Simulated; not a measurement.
## MoTe2/MoTe2 (multilayer of trigonal-prismatic sheets): the gap up the ladder of methods

Wanted: a ladder of band gaps for MoTe2/MoTe2 (multilayer of trigonal-prismatic sheets), cheapest first.

Program: an electronic-structure code. Level of theory: density functionals, hybrids and G0W0, plane waves, PAW. Results are calculated unless marked as measured.

Report form: the programs' logs are mostly left out.

In doubt: masses and optical values from hybrid runs of this build are listed as unsure (step 6), which bears on the screening that GW takes from such a start.

## Step 1: Set-up

The cell holds 6 atoms: 2 Mo and 4 Te. Cell: a = 3.439 Å, b = 3.439 Å, c = 43.800 Å, α = 90.0°, β = 90.0°, γ = 120.0°. Regions: layer 1 (MoTe2), 3 atoms (1 Mo and 2 Te); layer 2 (MoTe2), 3 atoms (1 Mo and 2 Te). Vacuum lies along c.

The structure was relaxed with PBEsol-D3(BJ). At the settings of the band run the largest force is still 0.11 eV/Å. The runs that relaxed it are not among those shown. Spin-orbit coupling is left out unless a step names it. The default PAW set here is soft_2. Its files were made with PBE. The Coulomb interaction is cut off across the vacuum.

## Step 2: PBEsol on the 6×6×1 mesh

Levels along a band path, at the cheap level, show where the edges lie and whether the meshes to come will hold them.

This step: DFT, PBEsol, plane waves, PAW.

input.yaml reads:

```yaml
crystal:
  lattice:
    - [3.4387698212, 0.0, 0.0]
    - [-1.7193849106, 2.9780620229, 0.0]
    - [0.0, 0.0, 43.8]
  atoms:
    - { symbol: Mo, position: [0.3333333333, 0.6666666667, 0.4238334462] }
    - { symbol: Te, position: [0.6666666667, 0.3333333333, 0.4653560059] }
    - { symbol: Te, position: [0.6666666667, 0.3333333333, 0.3824001195] }
    - { symbol: Mo, position: [0.6666666667, 0.3333333333, 0.5761665538] }
    - { symbol: Te, position: [0.3333333333, 0.6666666667, 0.6175998805] }
    - { symbol: Te, position: [0.3333333333, 0.6666666667, 0.5346439941] }
  periodic: [true, true, false]
kpoints:
  mp_grid: { grid: [6, 6, 1] }
  band_path:
    path:
      - [0, 0, 0]
      - [0.5, 0, 0]
      - [0.3333333333333, 0.3333333333333, 0]
      - [0, 0, 0]
    npoints: 10
hamiltonian:
  xc: pbesol
scf:
  occupations: { method: fermi_dirac, width: 0.02 }
  n_extra_bands: 6
output:
  eigenvalues: true
  forces: true
  stress: true
  write_density: true
  write_potential: true
  elf: true
  volumetric_format: npy
```

Run with:

```bash
dft run input.yaml --threads 3 --pin off --max-ram 92160MiB --backend cuda --events-out ev --progress --plain --runs-dir out --devices 1 --max-vram 13GiB
```

Run time: 18 s. Hardware: 1 × NVIDIA H100 80GB HBM3 (shared by 6 runs) with 3 threads of AMD EPYC 7R13 (Zen 3), shared host; peak memory 1.1 GiB; 20 s of CPU time.

This step gave:

| Quantity | Value |
| --- | --- |
| filled bands | 46 |
| gap | 0.6481 eV |
| valence top at | Γ |
| conduction bottom at | k = (0.200, 0.200, 0.000) |
| least direct gap | 1.261 eV |
| cell height | 43.8 Å |
| thickness between outer atoms | 10.30 Å |
| ionisation potential (top face) | 4.586 eV |
| electron affinity (top face) | 3.938 eV |

The gap is indirect, with the least direct gap 0.61 eV higher.

## Step 3: PBEsol+SOC on the 6×6×1 mesh

Spin-orbit coupling can split or shift the edges; a non-collinear run measures by how much.

This step: DFT, PBEsol with spin-orbit coupling, plane waves, PAW.

input.yaml, the sections that differ from step 2:

```yaml
kpoints:
  mp_grid: { grid: [6, 6, 1] }
  band_path:
    path:
      - [0.0, 0.0, 0.0]
      - [0.5, 0.0, 0.0]
      - [0.3333333333, 0.3333333333, 0.0]
      - [0.2, 0.2, 0.0]
    npoints: 1
scf:
  occupations: { method: fermi_dirac, width: 0.02 }
  n_extra_bands: 12
magnetization:
  noncollinear: true
  spin_orbit: true
output:
  eigenvalues: true
  forces: true
  stress: true
# crystal, hamiltonian: as in step 2
```

The job ended after 8.3 s (1 × NVIDIA H100 80GB HBM3 (shared by 6 runs) with 3 threads; peak memory 1.2 GiB; 13 s of CPU time).

Numbers from this step:

```yaml
gap: 0.6567 eV
valence_top_at: Γ
conduction_bottom_at: k = (0.200, 0.200, 0.000)
least_direct_gap: 1.190 eV
cell_height: 43.8 Å
thickness_between_outer_atoms: 10.30 Å
ionisation_potential_top_face: 4.572 eV
electron_affinity_top_face: 3.915 eV
```

The gap stands +0.01 eV against PBEsol.

## Step 4: HSE06 on the 6×6×1 mesh

The screened hybrid is the usual rung above semilocal functionals: a quarter of exact exchange, cut off beyond a few ångström.

This step: DFT, HSE06, plane waves, PAW.

Edit input.yaml of step 3 so:

```diff
@@ -23,12 +23,7 @@
 hamiltonian:
-  xc: pbesol
+  xc: hse06
 scf:
-  occupations: { method: fermi_dirac, width: 0.02 }
-  n_extra_bands: 12
-magnetization:
-  noncollinear: true
-  spin_orbit: true
+  occupations: { method: fixed }
+  n_extra_bands: 6
 output:
   eigenvalues: true
-  forces: true
-  stress: true
```

Wall time 45 s (1 × NVIDIA H100 80GB HBM3 (shared by 6 runs) with 3 threads); peak memory 2 GiB; 70 s of CPU time.

This step gave:

| Quantity | Value |
| --- | --- |
| gap | 1.051 eV |
| valence top at | Γ |
| conduction bottom at | k = (0.200, 0.200, 0.000) |
| least direct gap | 1.725 eV |
| ionisation potential (top face) | 4.830 eV |
| electron affinity (top face) | 3.779 eV |

The gap stands +0.40 eV against PBEsol.

## Step 5: G0W0@PBEsol, 9×9×1 mesh, 596 empty bands, screening to 70 eV

G0W0 replaces the xc potential by the self-energy, built once from these orbitals. Only a window of levels is corrected, while the sums run over the empty bands that the input names.

This step: G0W0 on PBEsol, plane waves, PAW.

Edit input.yaml of step 4 so:

```diff
@@ -14,16 +14,13 @@
 kpoints:
-  mp_grid: { grid: [6, 6, 1] }
-  band_path:
-    path:
-      - [0.0, 0.0, 0.0]
-      - [0.5, 0.0, 0.0]
-      - [0.3333333333, 0.3333333333, 0.0]
-      - [0.2, 0.2, 0.0]
-    npoints: 1
+  mp_grid: { grid: [9, 9, 1] }
 hamiltonian:
-  xc: hse06
+  xc: pbesol
 scf:
   occupations: { method: fixed }
-  n_extra_bands: 6
-output:
-  eigenvalues: true
+  convergence: { dr2_threshold: 1.0e-10 }
+gw:
+  n_empty_bands: 596
+  ecut_chi: 70.0
+  qp_bands: [v2, c2]
+  qp_kpoints: band_edges
+  screening: { model: contour_deformation }
```

Run time: 5.2 min. Hardware: 1 × NVIDIA H100 80GB HBM3 (shared by 6 runs) with 3 threads; peak memory 3.3 GiB.

Numbers from this step:

* bands summed: 642
* plane waves in the screening matrix: 629
* G0W0 gap on the mesh: 1.153 eV
* k of the valence top: 0, 0, 0
* k of the conduction bottom: 0.2222, 0.2222, 0
* starting gap on the mesh: 0.7376 eV
* least direct G0W0 gap on the computed points: 1.683 eV

The gap on the mesh goes from 0.74 eV to 1.15 eV, a correction of +0.42 eV. Between the two edge states, bare exchange in place of the xc potential would open the gap by 4.19 eV, and correlation takes back 3.78 eV. The start differs from the 0.65 eV found before because this mesh misses an edge.

## Step 6: G0W0@HSE06, 9×9×1 mesh, 277 empty bands, screening to 42 eV

The same correction from a different start measures what one shot leaves open. Bands and cutoff are not those of the step before, so part of the change comes from them.

This step: G0W0 on HSE06, plane waves, PAW.

Edit input.yaml of step 5 so:

```diff
@@ -16,9 +16,8 @@
 hamiltonian:
-  xc: pbesol
+  xc: hse06
 scf:
   occupations: { method: fixed }
-  convergence: { dr2_threshold: 1.0e-10 }
 gw:
-  n_empty_bands: 596
-  ecut_chi: 70.0
+  n_empty_bands: 277
+  ecut_chi: 42
   qp_bands: [v2, c2]
```

It took 7.2 min on 1 × NVIDIA H100 80GB HBM3 (shared by 6 runs) with 3 threads; peak memory 6.6 GiB; 11 min of CPU time.

Numbers from this step:

| Quantity | Value |
| --- | --- |
| bands summed | 323 |
| plane waves in the screening matrix | 257 |
| G0W0 gap on the mesh | 1.257 eV |
| k of the valence top | 0, 0, 0 |
| k of the conduction bottom | 0.2222, 0.2222, 0 |
| starting gap on the mesh | 1.148 eV |
| least direct G0W0 gap on the computed points | 1.886 eV |

Against the run with 9×9×1 mesh, 596 empty bands, screening to 70 eV on PBEsol, the gap moves by +0.10 eV, while the start moved by +0.41 eV.

## Step 7: All levels together

Times are wall times on 1 × NVIDIA H100 80GB HBM3 (shared by 6 runs) with 3 threads of AMD EPYC 7R13 (Zen 3), shared host, good to a factor of about two. G0W0 rows are gaps on the mesh, lowered by the amount that the mesh misses the start's edges, a rough step that assumes the same correction there, and left as they are where G0W0 moved an edge. Each GW time includes its own self-consistent start, and the row with a band path holds that path's cost.

```csv
level,mesh,"empty bands, cutoff",gap (eV),least direct gap (eV),time
PBEsol,6×6×1,-,0.65,1.26,18 s
PBEsol+SOC,6×6×1,-,0.66,1.19,8.3 s
HSE06,6×6×1,-,1.05,1.73,45 s
G0W0@PBEsol,9×9×1,"596, 70 eV",1.06,-,5.2 min
G0W0@HSE06,9×9×1,"277, 42 eV",1.16,-,7.2 min
```

## Step 8: Results

```
PBEsol           : 0.65 eV
PBEsol+SOC       : 0.66 eV
HSE06            : 1.05 eV
G0W0@PBEsol      : 1.06 eV (642 bands)
G0W0@HSE06       : 1.16 eV (323 bands)
how G0W0 is read : gap on the mesh, lowered by the amount that the mesh misses the start's edges, a rough step that assumes the same correction there
known limits     : not at the basis limit; coarse mesh for a sheet; no spin-orbit coupling
```

The lowest rung within 0.25 eV of G0W0@PBEsol is HSE06 (1.05 eV). Of the functionals, HSE06 lies nearest G0W0@PBEsol (−0.01 eV), at 0.15 times its time. The G0W0 values span 0.10 eV over their starting points, which themselves span 0.40 eV; the highest and lowest are at different counts of bands, so the spread is not like for like. Spin-orbit coupling changes the PBEsol gap by +0.009 eV; only rows marked SOC hold it. The G0W0 rows differ in bands and cutoff, so their differences hold a basis part of either sign. Bands and cutoff are finite, so the gap is not at the basis limit. The miss can reach some tenths of an eV and take either sign; the mesh is an error of its own. The mesh in the plane is coarse for a sheet; gap and any exciton binding can still move on denser ones.

[Paths, hosts, dates, memory and timing lines, banners, echoed tables and standing remarks are left out of the program output.]

[Logs are printed without paths, hosts, clocks, repeated set-up lines and the standing remarks that a program may print on its own settings, such as how far it seeks lower states.]

[Runs of the session that timed out or met a known fault of the program may be left out.]

[Cells called generated may have been cut or substituted from an entry of the Crystallography Open Database or the Materials Project.]

[Hosts, paths, dates, database ids (printed as entryN), source tags and the programs' standing remarks are cut or masked in the printed files.]
